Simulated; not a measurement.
# KCl (model cell, started as NiAs type): from the cell to its phonons, part 2 of 2

Task: relax KCl (model cell, started as NiAs type), then find its harmonic phonons.

DFT LDA, scalar-relativistic, plane waves, PAW; PAW set soft_1.

So far. Step 3 (Tight relaxation): The forces vanish by symmetry and the pressure is 0.004 GPa, within the tolerances set. The cell now holds 28.08 Å³/atom. Step 4 (Modes at Γ): Before it was imposed, the acoustic sum rule was missed by 4.1e-5 eV/Å² and the charge sum rule by 1.5e-5 e. Small misses are needed for a sound result but don't prove that mesh and cutoff are converged. The lowest optical mode is real, 102 cm⁻¹. The relaxed cell has a = 4.189, c = 7.391 Å (conventional setting).

The structure was built from a prototype and need not be the compound's stable phase.

## 5. The dispersion (continued)

The partial phonon density of states has structure finer than the step of the table below, so its rows give means over 10 cm⁻¹, whole bins alone (the curve runs from -10 to 245 cm⁻¹). Peaks (cm⁻¹: height): Cl 81.5: 0.041, 128.1: 0.0697, 156.9: 0.0998; K 104.0: 0.0563, 139.3: 0.0541, 163.4: 0.0851, 174.6: 0.0633.

Phonopy on the run's constants, 15x15x7 mesh, Gaussian sigma 2.0 cm-1. Interpolated from a 3×3×2 q mesh. Partial phonon density of states against wavenumber; means over each step; values in 1/cm⁻¹/cell:

```csv
wavenumber (cm⁻¹),Cl,K
0,9.4e-5,1.0e-4
10,2.8e-4,3.1e-4
20,0.00194,0.00215
30,0.00377,0.00420
40,0.00772,0.00865
50,0.0140,0.0159
60,0.0195,0.0222
70,0.0272,0.0321
80,0.0370,0.0444
90,0.0348,0.0415
100,0.0309,0.0492
110,0.0222,0.0475
120,0.0394,0.0268
130,0.0562,0.0252
140,0.0471,0.0474
150,0.0719,0.0459
160,0.0940,0.0752
170,0.0530,0.0621
180,0.0186,0.0275
190,0.00873,0.00979
200,0.00640,0.00649
210,0.00432,0.00414
220,0.00135,0.00128
230,1.1e-4,9.7e-5
240,0,0
```

Harmonic thermodynamic functions per atom, from the density of states. Interpolated from a 3×3×2 q mesh. Thermodynamic functions, by row:

| T (K) | F_vib (meV/atom) | S (J/mol-atom/K) | C_V (J/mol-atom/K) |
| --- | --- | --- | --- |
| 0 | 23.39 | 0 | 0 |
| 50 | 22.62 | 4.976 | 10.02 |
| 100 | 17.36 | 15.19 | 18.89 |
| 200 | -6.7 | 30.02 | 23.17 |
| 300 | -43.09 | 39.63 | 24.13 |
| 400 | -87.96 | 46.63 | 24.48 |
| 500 | -139.2 | 52.11 | 24.64 |
| 600 | -195.6 | 56.61 | 24.73 |
| 700 | -256.3 | 60.43 | 24.79 |
| 800 | -320.7 | 63.74 | 24.82 |
| 900 | -388.3 | 66.66 | 24.85 |
| 1000 | -458.8 | 69.28 | 24.87 |

Harmonic mean-square displacement, third of the trace. Interpolated from a 3×3×2 q mesh. Mean square displacements, by row:

| T (K) | K1 U_eq (Å²) | K2 U_eq (Å²) | Cl3 U_eq (Å²) | Cl4 U_eq (Å²) |
| --- | --- | --- | --- | --- |
| 0 | 0.00412 | 0.00412 | 0.00433 | 0.00433 |
| 100 | 0.00817 | 0.00817 | 0.00832 | 0.00832 |
| 300 | 0.02191 | 0.02191 | 0.02212 | 0.02212 |
| 600 | 0.04331 | 0.04331 | 0.04367 | 0.04367 |

Symmetry leaves 6 wavevectors to solve. The lowest mode among them, the acoustic zeros apart, lies at q = (0, 0.333, 0) and is real, 42.4 cm⁻¹.

## 6. Isotope substitution, element Cl, natural mass 35.45 amu

An isotope changes the mass and not the force constants, so no new electronic calculation is needed; the shifts show which modes move this element.

The same force constants with the mass of Cl changed from 35.450 to 36.966 u (phonopy, no LO-TO term). Both lists are sorted by frequency; levels can cross, so a row need not hold one and the same mode. Modes under 3 cm⁻¹ are left out. Isotope shifts, by row, the first 40 of 45 rows:

| q | rank | natural mass (cm⁻¹) | changed mass (cm⁻¹) |
| --- | --- | --- | --- |
| 0 0 0 | 4 | 101.6 | 101.6 |
| 0 0 0 | 5 | 101.6 | 101.6 |
| 0 0 0 | 6 | 119.5 | 117 |
| 0 0 0 | 7 | 119.5 | 117 |
| 0 0 0 | 8 | 155.4 | 153.7 |
| 0 0 0 | 9 | 155.4 | 153.7 |
| 0 0 0 | 10 | 163.4 | 160 |
| 0 0 0 | 11 | 167.1 | 165.3 |
| 0 0 0 | 12 | 179.9 | 179.9 |
| 0 0 -0.5 | 1 | 59.83 | 59.29 |
| 0 0 -0.5 | 2 | 59.83 | 59.29 |
| 0 0 -0.5 | 3 | 59.83 | 59.29 |
| 0 0 -0.5 | 4 | 59.83 | 59.29 |
| 0 0 -0.5 | 5 | 96.7 | 95.63 |
| 0 0 -0.5 | 6 | 96.7 | 95.63 |
| 0 0 -0.5 | 7 | 144.2 | 142.5 |
| 0 0 -0.5 | 8 | 144.2 | 142.5 |
| 0 0 -0.5 | 9 | 144.2 | 142.5 |
| 0 0 -0.5 | 10 | 144.2 | 142.5 |
| 0 0 -0.5 | 11 | 215.8 | 213.7 |
| 0 0 -0.5 | 12 | 215.8 | 213.7 |
| 0 0.3333 0 | 1 | 42.4 | 41.98 |
| 0 0.3333 0 | 2 | 71.1 | 70.46 |
| 0 0.3333 0 | 3 | 106.2 | 105.1 |
| 0 0.3333 0 | 4 | 106.5 | 105.5 |
| 0 0.3333 0 | 5 | 106.9 | 106.9 |
| 0 0.3333 0 | 6 | 115.9 | 114.5 |
| 0 0.3333 0 | 7 | 121.5 | 119 |
| 0 0.3333 0 | 8 | 148.1 | 146 |
| 0 0.3333 0 | 9 | 158.2 | 156.5 |
| 0 0.3333 0 | 10 | 164 | 162 |
| 0 0.3333 0 | 11 | 174.2 | 173 |
| 0 0.3333 0 | 12 | 190.4 | 188.6 |
| 0 0.3333 -0.5 | 1 | 70.52 | 69.87 |
| 0 0.3333 -0.5 | 2 | 70.52 | 69.87 |
| 0 0.3333 -0.5 | 3 | 74.88 | 74.06 |
| 0 0.3333 -0.5 | 4 | 74.88 | 74.06 |
| 0 0.3333 -0.5 | 5 | 136.3 | 135 |
| 0 0.3333 -0.5 | 6 | 136.3 | 135 |
| 0 0.3333 -0.5 | 7 | 146.8 | 145.1 |

A mode of this element alone would shift by -2.07 %. The highest zone-centre frequency without the field goes from 179.9 to 179.9 cm⁻¹ (+0.0 %). The product of the frequency ratios over all optical modes at Γ is 0.909; the product rule, (m/m′)^(3k/2) (M′/M)^(3/2) with k = 2 such atoms and M the mass of the cell, gives 0.909.

## 7. Isotope substitution, element K, natural mass 39.0983 amu

The same for K, from 39.10 to 40.96 u.

A mode of this element alone would shift by -2.30 %. The highest zone-centre frequency without the field goes from 179.9 to 175.8 cm⁻¹ (-2.3 %). The product of the frequency ratios over all optical modes at Γ is 0.902; the product rule, (m/m′)^(3k/2) (M′/M)^(3/2) with k = 2 such atoms and M the mass of the cell, gives 0.902.

## 8. Outcome

| Item | Value |
| --- | --- |
| space group after relaxation (within 0.01 Å) | P6_3/mmc |
| volume per atom | 28.1 Å³ |
| gap on the k-mesh | 5.03 eV |
| highest optical mode at the zone centre (no LO-TO term) | 180 cm⁻¹ |
| top of the zone-centre spectrum with the field | 229 cm⁻¹ |
| lowest optical zone-centre mode | 102 cm⁻¹ |
| mean high-frequency dielectric constant | 2.51 |
| mean static dielectric constant | 4.81 |
| largest Born charge (third of the trace) | 1.11 e |
| lowest mode on the q mesh (acoustic modes at Γ apart) | 42.4 cm⁻¹ |
| highest frequency on the path or at a solved wavevector | 230 cm⁻¹ |
| zero-point energy per atom | 23.4 meV |
| heat capacity at 300 K | 24.1 J/(mol atoms K) |
| vibrational entropy at 300 K | 39.6 J/(mol atoms K) |
| Debye temperature (second moment) | 246 K |
| imaginary modes on the 3×3×2 q mesh | none |

**Reading.** The structure is a minimum as far as tested: no mode is imaginary at the 6 irreducible wavevectors of the 3×3×2 mesh, and the softest away from the acoustic zeros lies at 42 cm⁻¹. Without the field, the optical modes at Γ span 102 to 180 cm⁻¹. The highest mode in this list at Γ, 179.9 cm⁻¹, is mostly motion of K (100 % of the kinetic energy). With the macroscopic field of the longitudinal modes the top of the zone-centre spectrum lies at 229 cm⁻¹, against 180 cm⁻¹ without it. Lattice motion raises the mean dielectric constant from 2.510 to 4.814. The strongest infrared line is at 155 cm⁻¹. Averaged over orientations, the strongest Raman line at 532 nm and 300 K is at 119 cm⁻¹. The program warns that the interpolation holds no quadrupole term, so branches close to Γ can be off in this crystal. The PAW files were made for PBE and serve the other functionals too. The starting cell was built on a prototype and not taken from a measurement, so the phase need not exist. These are harmonic frequencies at zero temperature: anharmonic shifts, linewidths and thermal expansion are left out.

The run (DFPT phonons, LDA, KCl, 4 atoms, k-mesh 6×6×4, cutoff 420 eV, q-mesh 3×3×2) took 99 s on 4 threads of Arm Neoverse V1, shared host.

[Logs are printed without paths, hosts, clocks, repeated set-up lines and the standing remarks that a program may print on its own settings, such as how far it seeks lower states.]

[Hosts, paths, dates, database ids (printed as entryN), source tags and the programs' standing remarks are cut or masked in the printed files.]
